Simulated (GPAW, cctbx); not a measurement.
# Bonding in NaCrI3 as X-rays see it

Question: by how much does bonding change the X-ray structure factors of NaCrI3, and what does a routine refinement make of it?

The cell comes from substitution in a known structure type and wasn't matched to any measured phase. All numbers below are calculated.

### 1. Find the equilibrium geometry

The density hangs on the geometry, so cell and atoms are relaxed first, with the symmetry held. The cutoff is set higher than for the density because stress converges slowly with plane waves.

Settings: GPAW 26.7.0, PBE, 570 eV, 2×2×2 k-points, Fermi–Dirac width 0.05 eV, spin-polarised, BFGS to 0.03 eV/Å.

```text
cell
1.0
     0.000000000    0.000000000    6.513000000
     7.785000000    0.000000000    0.000000000
    -3.892500000    6.742007768    0.000000000
I Cr Na
6 2 2
Direct
0.750000000 0.319300010 0.159650005
0.250000000 0.680699990 0.840349995
0.250000000 0.159650005 0.840349995
0.750000000 0.840349995 0.680699990
0.250000000 0.159650005 0.319300010
0.750000000 0.840349995 0.159650005
0.500000000 0.000000000 0.000000000
0.000000000 0.000000000 0.000000000
0.750000000 0.333333333 0.666666667
0.250000000 0.666666667 0.333333333
```

```console
$ OMP_NUM_THREADS=1 mpirun -n 4 gpaw python run.py > gpaw.log
```

```text
BFGS:    0      -35.371889        1.386184
BFGS:    1      -35.554658        1.166626
BFGS:    2      -36.046915        0.247467
BFGS:    3      -36.055225        0.185793
...
BFGS:   14      -36.097181        0.047507
BFGS:   15      -36.098221        0.037268
BFGS:   16      -36.099138        0.017888
cell  6.7623 7.9196 7.9196  120.00 90.00 90.00
volume 367.310 A^3, largest force 0.016 eV/A, largest stress 0.08 GPa
```

After 16 steps the volume has changed by +7.4 % and the energy by -0.727 eV; the largest stress left is 0.08 GPa. It took 7.2 min on 4 cores of Intel(R) Xeon(R) Platinum 8488C (Sapphire Rapids) (shared host), peak memory 2.2 GiB.

Relaxed structure: P6_3/mmc (no. 194), a = 7.9196 Å, b = 7.9196 Å, c = 6.7623 Å, α = 90.00°, β = 90.00°, γ = 120.00°.

```
atom  mult.       x       y    z
  I1      6  0.3349  0.1674  3/4
 Cr1      2       0       0  1/2
 Na1      2     1/3     2/3  3/4
```

### 2. Density and charge transfer

X-rays see the whole electron density, so the PAW density is rebuilt with its core regions. Subtracting spherical free atoms from the same code cancels the cores and leaves the deformation density Δρ, the part due to bonding.

Settings: PBE, 450 eV, 3×3×3 k-points, Fermi–Dirac width 0.05 eV, spin-polarised; primitive cell of 10 atoms.

```console
$ OMP_NUM_THREADS=1 mpirun -n 4 gpaw python run.py > gpaw.log
```

```text
|iter:   1|       0s |  -39.300764 | -0.31 |       |  +5.9713|
|iter:   2|       2s |  -35.977235 | -1.34 | -0.82 |  +5.9376|
|iter:   3|       5s |  -35.461290 | -1.82 | -0.99 |  +6.2025|
...
|iter:  14|      32s |  -36.037001c| -6.68 | -4.14c|  +8.0001|
|iter:  15|      34s |  -36.037002c| -7.18 | -4.61c|  +8.0000|
|iter:  16|      37s |  -36.037002c| -7.57c| -4.92c|  +8.0000|
```

```text
grid (70, 80, 80)  electrons 388.000  moved by bonding 1.629 e
deformation density beyond 0.5 A of the nuclei: max 0.117, min -0.324 e/A^3
atom        x       y       z   Voronoi charge  moment
I 1    0.7500  0.3349  0.1674     -0.179      -0.02
I 2    0.2500  0.6651  0.8326     -0.179      -0.02
I 3    0.2500  0.1674  0.8326     -0.179      -0.02
I 4    0.7500  0.8326  0.6651     -0.179      -0.02
I 5    0.2500  0.1674  0.3349     -0.179      -0.02
I 6    0.7500  0.8326  0.1674     -0.179      -0.02
Cr7    0.5000  0.0000  0.0000      0.136       3.44
Cr8    0.0000  0.0000  0.0000      0.136       3.44
Na9    0.7500  0.3333  0.6667      0.400       0.00
Na10   0.2500  0.6667  0.3333      0.400       0.00
mean inner potential of superposed free atoms 11.565 V
total magnetic moment 8.000 muB
```

Deformation density in a plane through the shortest contact of the I atom at the origin, in 0.01 e/Å³ (clipped at ±99); x from -1.6 to 4.5 Å, y from 2.4 down to -2.4 Å:

```text
  0   0   0  -1  -2   3   .   9  -4  -1   0   0   0   0   0  -1
  0   0   0   0  -1  -6 -11  -2  -1   0   1   0   0   0   0   0
  0   0   0   1   3   2   0  -1   0   0   1   0   0   0   0   0
  0   0   1   2   4   5   4   2   0   0  -1  -1  -1  -1   0   0
  0   1   1   0  -1   0   2   3   1  -1  -2  -4  -2  -1   1   2
  0   1   1  -1   .  -3  -1   4   2  -4   5   .   8  -4   2   4
  0   0   1   .   .   .  -1   5   3  -9   .   .   . -10   2   5
  0   0   0   0   .  -1   1   4   2  -3   6   .   7  -4   2   4
  0  -1  -1   0   1   0   1   2   1  -1  -2  -4  -2  -1   1   3
  0   0   0   0   1   1   1   0   0  -1  -1  -1  -1   0   0   2
  0   0   0   0   0   0   0   0   0   0   0   0   1   0   0  -1
  0   0   0   0   0   0   0   0   0   0   0   0   1   0  -1  -1
  0   0  -1  -1  -1  -1  -1  -1   0   0   0   0   0  -1  -3   7
```

Atoms in or within 0.15 Å of the plane: I (0.0, 0.0), Cr (2.9, 0.0) Å. Dots mark points within about 0.45 Å of a nucleus; large values next to them are atomic features.

I gains most (-0.18 e) and Na loses most (+0.40 e), as electronegativity suggests. Such charges fall far short of formal ones, since overlapping free atoms already put density on their neighbours. Along the shortest contact from the I atom at the map's origin, I–Cr at 2.85 Å, Δρ is +0.05 e/Å³ at the midpoint and highest, +0.05, 1.27 Å from I (points within 0.5 Å of a nucleus left out): little piles up between the atoms. At the midpoints of other shortest contacts it is 0.00 (Cr–Cr, 3.38 Å) e/Å³. Point values carry grid noise of about 0.01 e/Å³. The cell's moment is 8.00 μB; the largest inside an atomic sphere is 3.44 μB. The run needed 16 iterations, 51 s.

### 3. From the density to structure factors

The Fourier components of Δρ, added to those of the free atoms, give the static X-ray structure factors; the Mott–Bethe relation turns them into the Fourier components V of the potential that fast electrons feel.

```text
static structure factors of the conventional cell: F in electrons, V (Mott-Bethe) in volts
   h  k  l      d  |F| table  |F| free   |F| DFT   change   |V| free  |V| DFT  change %
   1  0  0  6.8586    84.236    84.190    84.448    0.257     2.357    2.206     -6.4
   1  0  1  4.8153    68.841    68.855    69.267    0.413     1.427    1.307     -8.4
   1  1  0  3.9598    34.264    34.447    35.175    0.729     0.299    0.157    -47.6
   2  0  0  3.4293   106.721   106.981   107.229    0.248     2.202    2.165     -1.7
   0  0  2  3.3812   253.027   253.359   253.859    0.500     5.512    5.441     -1.3
   2  0  1  3.0585   247.926   248.041   248.191    0.150     5.414    5.397     -0.3
   1  0  2  3.0327     4.645     4.386     4.094   -0.292     0.391    0.425      8.6
   2  1  0  2.5923    74.280    74.109    73.831   -0.279     1.633    1.656      1.4
   1  1  2  2.5713   105.457   105.345   105.124   -0.221     2.197    2.216      0.8
   2  1  1  2.4205    56.674    56.785    56.723   -0.062     1.015    1.019      0.4
   2  0  2  2.4077   169.775   169.605   169.253   -0.352     3.500    3.525      0.7
   3  0  0  2.2862    30.959    31.306    31.285   -0.021     0.308    0.309      0.4
   3  0  1  2.1658     4.745     4.749     4.679   -0.070     0.086    0.090      4.7
   1  0  3  2.1414    56.933    57.050    56.904   -0.146     0.958    0.966      0.9
```

The largest X-ray change is +0.73 e on 110, 2.1 % of |F|. For electrons V goes as (Z − F)/g², so a change of F counts against Z − F, which is small at low angle and wherever the atoms' terms cancel: |V| of 110 moves by -47.6 % (0.30 to 0.16 V) against +2.1 % in |F|. The tabulated Hartree–Fock atoms differ from the free DFT atoms by up to 0.35 e, so the choice of reference atom matters too.

### 4. Refining ordinary atoms against data with bonding

Routine crystallography fits spherical atoms. To see the bias, intensities are simulated from tabulated atoms plus the DFT change ΔF, so that bonding alone can misfit (23224 reflections of the full sphere, merged to the counts below, to 0.4 Å, 0.5 % proportional noise plus counting noise, assumed isotropic U as listed, Δρ smeared by the mean U) and refined with cctbx over different ranges.

| range | data | R1 | GooF | U I1 (true 0.0076) | U Cr1 (true 0.0102) | U Na1 (true 0.0129) | largest shift (Å) | Δρ max, min (e/Å³) |
| --- | --- | --- | --- | --- | --- | --- | --- | --- |
| all data | 1166 | 0.0042 | 0.99 | 0.0076 | 0.0102 | 0.0128 | 0.0001 | 0.31, -0.32 |
| low resolution, d > 0.84 | 149 | 0.0023 | 1.07 | 0.0076 | 0.0101 | 0.0129 | 0.0000 | 0.10, -0.10 |
| high order, d < 0.75 | 965 | 0.0052 | 0.97 | 0.0076 | 0.0102 | 0.0128 | 0.0001 | 0.33, -0.26 |
| occupancies free, d > 0.7 | 243 | 0.0026 | 1.07 | 0.0076 | 0.0102 | 0.0129 | 0.0000 | 0.11, -0.17 |

With all data GooF is 0.99, so at this noise the bonding hardly shows; the top residual peak lies 1.19 Å from Cr and 2.19 Å from Cr. No U is off by more than 3 s.u. at low resolution. With I1 held at 1 and the scale free, the other occupancies refine to Cr1 1.000(0.001) and Na1 1.001(0.003), within three s.u. of full.

### 5. Answer

Bonding moves 1.63 e in the primitive cell of NaCrI3 and changes the structure factors of the conventional cell in the table above by at most 0.73 e (110, 2.1 %). The shortest bond, I–Cr, has Δρ = +0.05 e/Å³ at its midpoint. With all data GooF is 0.99, so at this noise the bonding hardly shows. Limits: static density, frozen cores, no spin–orbit coupling; a ferromagnetic start is the only order tried, and the real ground state may be antiferromagnetic or insulating.

[Outputs are excerpts: Python notices, other lines and further rows are left out; steps that failed or that the build refused (PBEsol, TPSS) are not shown.]

[Logs are printed without paths, hosts, clocks, repeated set-up lines and the standing remarks that a program may print on its own settings, such as how far it seeks lower states.]
